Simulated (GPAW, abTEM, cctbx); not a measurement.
# Al2Pt: the scripts behind a bonding study

Short scripts, each with its output. The structure was built from the fluorite structure type, with a starting volume within about 10 % of a database entry's, and then relaxed; it need not be the stable form.

## 1. Build the all-electron density and subtract free atoms

```text
cell
1.0
     0.000000000    2.974124210    2.974124210
     2.974124210    0.000000000    2.974124210
     2.974124210    2.974124210    0.000000000
Pt Al
1 2
Direct
0.000000000 0.000000000 0.000000000
0.250000000 0.250000000 0.250000000
0.750000000 0.750000000 0.750000000
```

```python
import numpy as np
from ase.io import read
from ase.units import Bohr
from gpaw import GPAW, PW, FermiDirac
from gpaw.calculator import GPAW as OldGPAW
from gpaw.mpi import serial_comm, world
from scipy.special import erfc
from scipy.spatial import cKDTree

atoms = read("cell.vasp")
atoms.calc = GPAW(mode=PW(450), xc="PBE", kpts={"size": (7, 7, 7), "gamma": True},
                 occupations=FermiDirac(0.1), maxiter=120, symmetry={"tolerance": 1e-5}, txt="scf.txt")
atoms.get_potential_energy()
rho = atoms.calc.get_all_electron_density(gridrefinement=2)
moments = atoms.get_magnetic_moments() if atoms.calc.get_number_of_spins() == 2 else np.zeros(len(atoms))
total = atoms.get_magnetic_moment() if moments.any() else 0.0
if world.rank == 0:
    free = OldGPAW(mode=PW(450), xc="PBE", txt=None, communicator=serial_comm)
    neutral = atoms.copy()
    neutral.set_initial_magnetic_moments(None)
    free.initialize(neutral)
    free.set_positions(neutral)
    drho = rho - free.get_all_electron_density(gridrefinement=2)
    # GPAW starts from confined atoms: exchange their smooth part for that of the datasets' free atoms
    h = np.stack(np.meshgrid(*[np.fft.fftfreq(n, 1 / n) for n in drho.shape], indexing="ij"), -1)
    gabs = np.linalg.norm(h @ atoms.cell.reciprocal(), axis=-1)
    tails = np.fft.fftn(free.get_pseudo_density(gridrefinement=2))
    g, form, v0 = np.linspace(0, gabs.max(), 1500), {}, 0
    for e in set(atoms.symbols):
        idx = atoms.symbols.search(e)
        d = free.setups[idx[0]].data
        r, w = d.rgd.r_g * Bohr, d.rgd.r_g**2 * d.rgd.dr_g
        j0 = np.sinc(2 * g[:, None] * r)
        smooth = sum(f * p**2 for f, p in zip(d.f_j, d.phit_jg)) + np.sqrt(4 * np.pi) * d.nct_g
        full = sum(f * p**2 for f, p in zip(d.f_j, d.phi_jg)) + np.sqrt(4 * np.pi) * d.nc_g
        phase = sum(np.exp(-2j * np.pi * h @ s) for s in atoms.get_scaled_positions()[idx])
        tails -= np.interp(gabs, g, j0 @ (smooth * w)) * phase * drho.size / atoms.get_volume()
        form[e] = j0 @ (full * w)
        v0 += 2 * np.pi / 3 * 14.3996 * (full * w * r**2).sum() * len(idx)  # V A^3
    tails *= 0.5 * erfc((gabs - 1.8) / 0.25)  # the tails differ at long wavelengths alone
    drho += np.fft.ifftn(tails).real  # crystal minus superposed spherical free atoms
    np.save("drho.npy", drho)
    dv = atoms.get_volume() / drho.size
    print("grid", drho.shape, " electrons %.3f" % (rho.sum() * dv), " moved by bonding %.3f e" % (abs(drho).sum() * dv / 2))
    pts = np.indices(drho.shape).reshape(3, -1).T / drho.shape @ atoms.cell
    shifts = (np.indices((3, 3, 3)).reshape(3, -1).T - 1) @ atoms.cell
    images = (atoms.positions[None] + shifts[:, None]).reshape(-1, 3)
    dist, idx = cKDTree(images).query(pts, k=4)
    out = drho.ravel()[dist[:, 0] > 0.5]
    print("deformation density beyond 0.5 A of the nuclei: max %.3f, min %.3f e/A^3" % (out.max(), out.min()))
    tie = dist < dist[:, :1] + 1e-4
    q = -np.bincount((idx % len(atoms))[tie], (drho.ravel()[:, None] / tie.sum(1, keepdims=True) * tie)[tie], len(atoms)) * dv
    print("atom        x       y       z   Voronoi charge  moment")
    for a, s, c, m in zip(atoms, atoms.get_scaled_positions(), q, moments):
        print("%-2s%-3d %7.4f %7.4f %7.4f %10.3f %10.2f" % (a.symbol, a.index + 1, *s, c, m))
    np.savez("free.npz", g=g, **form)
    print("mean inner potential of superposed free atoms %.3f V" % (v0 / atoms.get_volume()))
    print("total magnetic moment %.3f muB" % total)
```

```console
$ OMP_NUM_THREADS=1 mpirun -n 4 gpaw python run.py > gpaw.log
```

```text
grid (42, 42, 42)  electrons 104.000  moved by bonding 0.756 e
deformation density beyond 0.5 A of the nuclei: max 0.074, min -0.241 e/A^3
atom        x       y       z   Voronoi charge  moment
Pt1    0.0000  0.0000  0.0000     -0.063       0.00
Al2    0.2500  0.2500  0.2500      0.031       0.00
Al3    0.7500  0.7500  0.7500      0.031       0.00
mean inner potential of superposed free atoms 20.533 V
total magnetic moment 0.000 muB
```

Time: 11 s on 4 cores of Arm Neoverse N1 (shared host), peak memory 0.69 GiB.

## 2. Fourier-transform the difference

```python
from cctbx import adptbx, crystal, miller, xray
from cctbx.eltbx import tiny_pse
import numpy as np

cs = crystal.symmetry(unit_cell=(5.9482, 5.9482, 5.9482, 90, 90, 90), space_group_symbol='Hall: -F 4 2 3')  # Fm-3m
atoms = [  # label, site, U (iso, or U11 U22 U33 U12 U13 U23 in A^2), occupancy
    ("Pt1", (0, 0, 0), 0.0000, 1),
    ("Al1", (0.25, 0.75, 0.75), 0.0000, 1),
]
xs = xray.structure(crystal_symmetry=cs)
for label, site, u, occ in atoms:
    u = adptbx.u_cif_as_u_star(cs.unit_cell(), u) if isinstance(u, tuple) else u
    xs.add_scatterer(xray.scatterer(label, site=site, u=u, occupancy=occ))
xs.scattering_type_registry(table="wk1995")
drho = np.load("drho.npy")
T = np.array([[-1, 1, 1], [1, -1, 1], [1, 1, -1]])  # conventional axes in terms of the primitive ones
dF = np.fft.ifftn(drho) * 210.45890  # electrons a conventional cell, indexed by primitive hkl
ms = miller.build_set(cs, anomalous_flag=False, d_min=0.9).sort("resolution")
iam = ms.structure_factors_from_scatterers(xs, algorithm="direct").f_calc()
p1 = xs.expand_to_p1()
z = np.array([tiny_pse.table(sc.scattering_type).atomic_number() for sc in p1.scatterers()])
x = np.array(p1.sites_frac())
free = np.load("free.npz")
print("static structure factors of the conventional cell: F in electrons, V (Mott-Bethe) in volts")
print("   h  k  l      d  |F| table  |F| free   |F| DFT   change   |V| free  |V| DFT  change %")
for h, d, table in list(zip(ms.indices(), ms.d_spacings().data(), iam.data()))[:16]:
    df = dF[tuple(np.rint(np.linalg.solve(T, h)).astype(int))]
    phase = np.exp(2j * np.pi * x @ h)
    f = sum(np.interp(1 / d, free["g"], free[sc.scattering_type]) * p for sc, p in zip(p1.scatterers(), phase))
    fz = (z * phase).sum()
    c = 14.3996 * d * d / (np.pi * cs.unit_cell().volume())
    v0, v1 = abs(fz - f) * c, abs(fz - f - df) * c
    print("%4d%3d%3d %7.4f %9.3f %9.3f %9.3f %8.3f %9.3f %8.3f %8s" % (h + (d, abs(table), abs(f), abs(f + df), abs(f + df) - abs(f), v0, v1, "%.1f" % (100 * (v1 / v0 - 1)) if v0 > 0.02 else "-")))
```

```console
$ python run.py
```

```text
static structure factors of the conventional cell: F in electrons, V (Mott-Bethe) in volts
   h  k  l      d  |F| table  |F| free   |F| DFT   change   |V| free  |V| DFT  change %
   1  1  1  3.4342   282.768   282.539   282.654    0.115     7.567    7.538     -0.4
   0  2  0  2.9741   197.869   197.532   197.257   -0.274     2.017    2.070      2.6
   0  2  2  2.1030   322.081   321.853   320.390   -1.463     9.068    9.209      1.6
   1  3  1  1.7934   240.627   240.360   239.396   -0.964     5.019    5.086      1.3
   2  2  2  1.7171   173.208   173.057   172.813   -0.244     2.244    2.260      0.7
   0  4  0  1.4870   283.986   283.536   283.453   -0.083     6.380    6.384      0.1
   1  3  3  1.3646   216.174   215.961   216.219    0.258     3.895    3.885     -0.3
   0  4  2  1.3301   157.459   157.460   157.341   -0.120     1.947    1.952      0.2
   2  4  2  1.2142   257.850   257.585   257.923    0.338     5.086    5.075     -0.2
   3  3  3  1.1447   198.839   198.826   198.821   -0.005     3.230    3.230      0.0
   1  5  1  1.1447   198.839   198.826   199.057    0.231     3.230    3.223     -0.2
   0  4  4  1.0515   237.813   237.706   238.022    0.316     4.293    4.286     -0.2
   1  5  3  1.0054   185.632   185.692   185.829    0.137     2.781    2.778     -0.1
   2  4  4  0.9914   139.011   139.210   139.177   -0.033     1.472    1.473      0.0
   0  6  0  0.9914   139.011   139.210   139.379    0.169     1.472    1.469     -0.2
   0  6  2  0.9405   221.740   221.648   221.926    0.278     3.744    3.739     -0.1
```

Time: 0.44 s on 1 core of Arm Neoverse N1 (shared host), peak memory 0.07 GiB.

## 3. Propagate a plane wave with and without the bonding term

```python
import abtem
import numpy as np
from ase.build import make_supercell
from ase.io import read

abtem.config.set({"dask.lazy": False, "fft": "fftw", "diagnostics.progress_bar": False})
M = [[-1, 1, -1], [-1, 1, 1], [1, 1, -1]]  # rows: x, y and beam direction in the primitive cell's axes
unit = make_supercell(read("cell.vasp"), M)
unit.set_cell(list(unit.cell.lengths()) + [90, 90, 90], scale_atoms=True)
unit.positions[:, 2] += 0.7435  # keeps atomic planes off the slice boundaries
unit.wrap()
slab = unit * (2, 2, 66)
print(slab.get_chemical_formula(), "| box %.2f x %.2f x %.2f A" % tuple(slab.cell.lengths()))

# change of the potential by bonding, from the DFT deformation density (Poisson's equation term by term)
drho = np.load("drho.npy")
prim = read("cell.vasp")
h = np.stack(np.meshgrid(*[np.fft.fftfreq(n, 1 / n) for n in drho.shape], indexing="ij"), -1).reshape(-1, 3).astype(int)
g2 = ((h @ prim.cell.reciprocal()) ** 2).sum(1)
keep = (g2 > 0) & (g2 < 2.5**2)
shape = (170, 170, 36)
vg = np.zeros(shape, complex)
hm = h[keep] @ np.array(M).T
move = np.exp(-2j * np.pi * hm[:, 2] * (0.7435 / unit.cell[2, 2] - 0.5 / shape[2]))  # the same shift, sampled at mid-points
vg[tuple(hm.T % np.array(shape)[:, None])] = -14.3996 / np.pi * (np.fft.fftn(drho).ravel() / drho.size)[keep] / g2[keep] * move
dV = np.fft.ifftn(vg).real * vg.size
dV = dV.reshape(170, 170, 4, 9).mean(3) * unit.cell[2, 2] / 4  # V A, projected in each slice
dV = np.tile(dV.transpose(2, 0, 1), (66, 2, 2))


def build(atoms):
    p = abtem.Potential(atoms, gpts=(340, 340), slice_thickness=[slab.cell[2, 2] / 264] * 264,
                        parametrization="lobato", projection="infinite", exit_planes=24).build()
    p.array[:] += BONDING * dV
    return p


sigmas = {'Pt': 0.069, 'Al': 0.094}  # r.m.s. displacement along each axis, A
u = np.array([sigmas[s] for s in slab.symbols])[:, None]
rng = np.random.default_rng(305)


def potentials():
    for _ in range(3):  # frozen phonons, one configuration at a time
        atoms = slab.copy()
        atoms.positions += u * rng.standard_normal((len(atoms), 3))
        atoms.wrap()
        yield build(atoms)


for label, BONDING in (("IAM", 0.0), ("DFT", 1.0)):
    print("=====", label)
    rng = np.random.default_rng(305)  # the same displacements for both
    potential = build(slab)
    print("grid", potential.gpts, "slices", potential.num_slices)
    thickness = potential.exit_thicknesses
    wave = abtem.PlaneWave(energy=100000)
    dp = np.mean([wave.multislice(p).diffraction_patterns(max_angle="valid").array for p in potentials()], axis=0)
    hkl = [(0, 0, 0), (2, 0, 0), (2, 2, 0)]
    nx, ny = dp.shape[-2:]
    print("intensity of each beam, fraction of the incident wave")
    print("  t (A)" + "".join("%9s" % " ".join(map(str, h)) for h in hkl) + "  diffuse    total")
    grid = np.zeros((nx, ny), bool)
    grid[nx // 2 % 2::2, ny // 2 % 2::2] = True
    for t, a in list(zip(thickness, dp))[1:]:
        idx = [np.rint(np.array(M) @ np.linalg.solve([[-1, 1, 1], [1, -1, 1], [1, 1, -1]], h)).astype(int) for h in hkl]
        print("%7.1f" % t + "".join("%9.5f" % a[nx // 2 + i[0] * 2, ny // 2 + i[1] * 2] for i in idx) + "%9.4f%9.4f" % (a[~grid].sum(), a.sum()))
```

```console
$ python run.py
```

```text
Al2112Pt1056 | box 11.90 x 11.90 x 392.58 A
===== IAM
grid (340, 340) slices 264
intensity of each beam, fraction of the incident wave
  t (A)    0 0 0    2 0 0    2 2 0  diffuse    total
   35.7  0.57532  0.00840  0.04379   0.0601   0.9934
   71.4  0.23079  0.04022  0.06797   0.1402   0.9851
  107.1  0.08830  0.05334  0.07575   0.1850   0.9820
  142.8  0.15829  0.03996  0.05367   0.2311   0.9776
  178.4  0.39227  0.01970  0.01911   0.2689   0.9727
  214.1  0.49617  0.00549  0.00643   0.2855   0.9689
  249.8  0.39640  0.00777  0.01909   0.3059   0.9647
  285.5  0.19371  0.02147  0.04280   0.3310   0.9603
  321.2  0.07067  0.02956  0.04524   0.3574   0.9560
  356.9  0.09501  0.02472  0.03898   0.3889   0.9517
  392.6  0.23633  0.01413  0.01917   0.4089   0.9473
===== DFT
grid (340, 340) slices 264
intensity of each beam, fraction of the incident wave
  t (A)    0 0 0    2 0 0    2 2 0  diffuse    total
   35.7  0.57132  0.00845  0.04433   0.0603   0.9933
   71.4  0.22913  0.04060  0.06721   0.1407   0.9850
  107.1  0.08924  0.05348  0.07448   0.1855   0.9819
  142.8  0.16774  0.03923  0.05179   0.2322   0.9773
  178.4  0.40347  0.01860  0.01756   0.2694   0.9724
  214.1  0.49653  0.00509  0.00623   0.2860   0.9686
  249.8  0.38569  0.00836  0.02014   0.3068   0.9643
  285.5  0.18083  0.02225  0.04343   0.3327   0.9600
  321.2  0.06777  0.02995  0.04436   0.3595   0.9555
  356.9  0.10644  0.02393  0.03665   0.3909   0.9511
  392.6  0.25092  0.01266  0.01675   0.4100   0.9468
```

Time: 54 s.

## 4. Rock the beam across one reflection

```python
import abtem
import numpy as np
from ase.build import make_supercell
from ase.io import read

abtem.config.set({"dask.lazy": False, "fft": "fftw", "diagnostics.progress_bar": False})
M = [[-1, 1, -1], [-1, 1, 1], [1, 1, -1]]  # rows: x, y and beam direction in the primitive cell's axes
unit = make_supercell(read("cell.vasp"), M)
unit.set_cell(list(unit.cell.lengths()) + [90, 90, 90], scale_atoms=True)
unit.positions[:, 2] += 0.7435  # keeps atomic planes off the slice boundaries
unit.wrap()
slab = unit * (1, 1, 152)
print(slab.get_chemical_formula(), "| box %.2f x %.2f x %.2f A" % tuple(slab.cell.lengths()))

# change of the potential by bonding, from the DFT deformation density (Poisson's equation term by term)
drho = np.load("drho.npy")
prim = read("cell.vasp")
h = np.stack(np.meshgrid(*[np.fft.fftfreq(n, 1 / n) for n in drho.shape], indexing="ij"), -1).reshape(-1, 3).astype(int)
g2 = ((h @ prim.cell.reciprocal()) ** 2).sum(1)
keep = (g2 > 0) & (g2 < 2.5**2)
shape = (133, 133, 36)
vg = np.zeros(shape, complex)
hm = h[keep] @ np.array(M).T
move = np.exp(-2j * np.pi * hm[:, 2] * (0.7435 / unit.cell[2, 2] - 0.5 / shape[2]))  # the same shift, sampled at mid-points
vg[tuple(hm.T % np.array(shape)[:, None])] = -14.3996 / np.pi * (np.fft.fftn(drho).ravel() / drho.size)[keep] / g2[keep] * move
dV = np.fft.ifftn(vg).real * vg.size
dV = dV.reshape(133, 133, 4, 9).mean(3) * unit.cell[2, 2] / 4  # V A, projected in each slice
dV = np.tile(dV.transpose(2, 0, 1), (152, 1, 1))


def build(atoms):
    p = abtem.Potential(atoms, gpts=(133, 133), slice_thickness=[slab.cell[2, 2] / 608] * 608,
                        parametrization="lobato", projection="infinite", exit_planes=152).build()
    p.array[:] += BONDING * dV
    return p


def potentials():
    yield build(slab)  # atoms at rest


for label, BONDING in (("IAM", 0.0), ("DFT", 1.0)):
    print("=====", label)
    potential = build(slab)
    print("grid", potential.gpts, "slices", potential.num_slices)
    thickness = potential.exit_thicknesses
    h = np.array(M) @ np.linalg.solve(np.array([[-1, 1, 1], [1, -1, 1], [1, 1, -1]]), [2, 0, 0])
    ix, iy = round(h[0]) * 1, round(h[1]) * 1
    gxy = h[:2] / unit.cell.lengths()[:2]
    along = gxy / np.hypot(*gxy)
    across = np.array([-along[1], along[0]])
    bragg = 500 * abtem.PlaneWave(energy=100000).wavelength * np.hypot(*gxy)
    print("Bragg angle %.3f mrad; beam tilted 55 mrad off the zone axis across the row" % bragg)
    print("dark-field intensity of 2 0 0 against tilt along the row, in Bragg angles")
    print("  t (A)" + "".join("%8.2f" % s for s in [0.2, 0.4, 0.6, 0.8, 1.0, 1.2, 1.4, 1.6, 1.8, 2.0, 2.2, 2.4, 2.6]))
    rows = []
    row = [(n * ix, n * iy) for n in range(-8, 9)]
    for s in [0.2, 0.4, 0.6, 0.8, 1.0, 1.2, 1.4, 1.6, 1.8, 2.0, 2.2, 2.4, 2.6]:
        tilt = -s * bragg * along + 55 * across
        dp = abtem.PlaneWave(energy=100000, tilt=tuple(tilt)).multislice(potential).diffraction_patterns(max_angle="valid").array
        rows.append(dp[:, dp.shape[1] // 2 + ix, dp.shape[2] // 2 + iy])
        if s == 1.0:
            cx, cy = dp.shape[1] // 2, dp.shape[2] // 2
            share = sum(dp[:, cx + i, cy + j] for i, j in row if abs(i) < cx and abs(j) < cy) / dp.sum(axis=(1, 2))
            total = dp.sum(axis=(1, 2))
    for t, a in list(zip(thickness, np.array(rows).T))[1:]:
        print("%7.1f" % t + "".join("%8.4f" % v for v in a))
    print("at the Bragg tilt, share in the row:", share[1:].round(3).tolist(), "total:", total[1:].round(3).tolist())
```

```console
$ python run.py
```

```text
Al1216Pt608 | box 5.95 x 5.95 x 904.13 A
===== IAM
grid (133, 133) slices 608
Bragg angle 6.223 mrad; beam tilted 55 mrad off the zone axis across the row
dark-field intensity of 2 0 0 against tilt along the row, in Bragg angles
  t (A)    0.20    0.40    0.60    0.80    1.00    1.20    1.40    1.60    1.80    2.00    2.20    2.40    2.60
  226.0  0.0505  0.0399  0.0547  0.0643  0.0651  0.0649  0.0544  0.0409  0.0545  0.0451  0.0171  0.0048  0.0013
  452.1  0.0035  0.0329  0.1465  0.1693  0.2157  0.1700  0.1494  0.0343  0.0044  0.0300  0.0065  0.0306  0.0201
  678.1  0.0021  0.0396  0.1614  0.2462  0.3942  0.2471  0.1630  0.0403  0.0009  0.0560  0.0204  0.0046  0.0296
  904.1  0.0055  0.0059  0.0929  0.2850  0.5530  0.2854  0.0948  0.0057  0.0053  0.0411  0.0135  0.0024  0.0119
at the Bragg tilt, share in the row: [0.800000011920929, 0.718999981880188, 0.7020000219345093, 0.6850000023841858] total: [0.9909999966621399, 0.9760000109672546, 0.9649999737739563, 0.9580000042915344]
===== DFT
grid (133, 133) slices 608
Bragg angle 6.223 mrad; beam tilted 55 mrad off the zone axis across the row
dark-field intensity of 2 0 0 against tilt along the row, in Bragg angles
  t (A)    0.20    0.40    0.60    0.80    1.00    1.20    1.40    1.60    1.80    2.00    2.20    2.40    2.60
  226.0  0.0517  0.0428  0.0597  0.0695  0.0701  0.0701  0.0593  0.0436  0.0555  0.0455  0.0178  0.0054  0.0014
  452.1  0.0033  0.0384  0.1580  0.1826  0.2310  0.1833  0.1609  0.0399  0.0041  0.0285  0.0051  0.0334  0.0213
  678.1  0.0027  0.0422  0.1712  0.2618  0.4174  0.2628  0.1728  0.0429  0.0015  0.0550  0.0227  0.0049  0.0307
  904.1  0.0066  0.0058  0.0941  0.2980  0.5740  0.2985  0.0961  0.0057  0.0063  0.0402  0.0130  0.0024  0.0122
at the Bragg tilt, share in the row: [0.7979999780654907, 0.7179999947547913, 0.7020000219345093, 0.6859999895095825] total: [0.9909999966621399, 0.9760000109672546, 0.9649999737739563, 0.9580000042915344]
```

Time: 59 s.

[Outputs are excerpts: Python notices, other lines and further rows are left out; steps that failed or that the build refused (PBEsol, TPSS) are not shown.]

[Logs are printed without paths, hosts, clocks, repeated set-up lines and the standing remarks that a program may print on its own settings, such as how far it seeks lower states.]
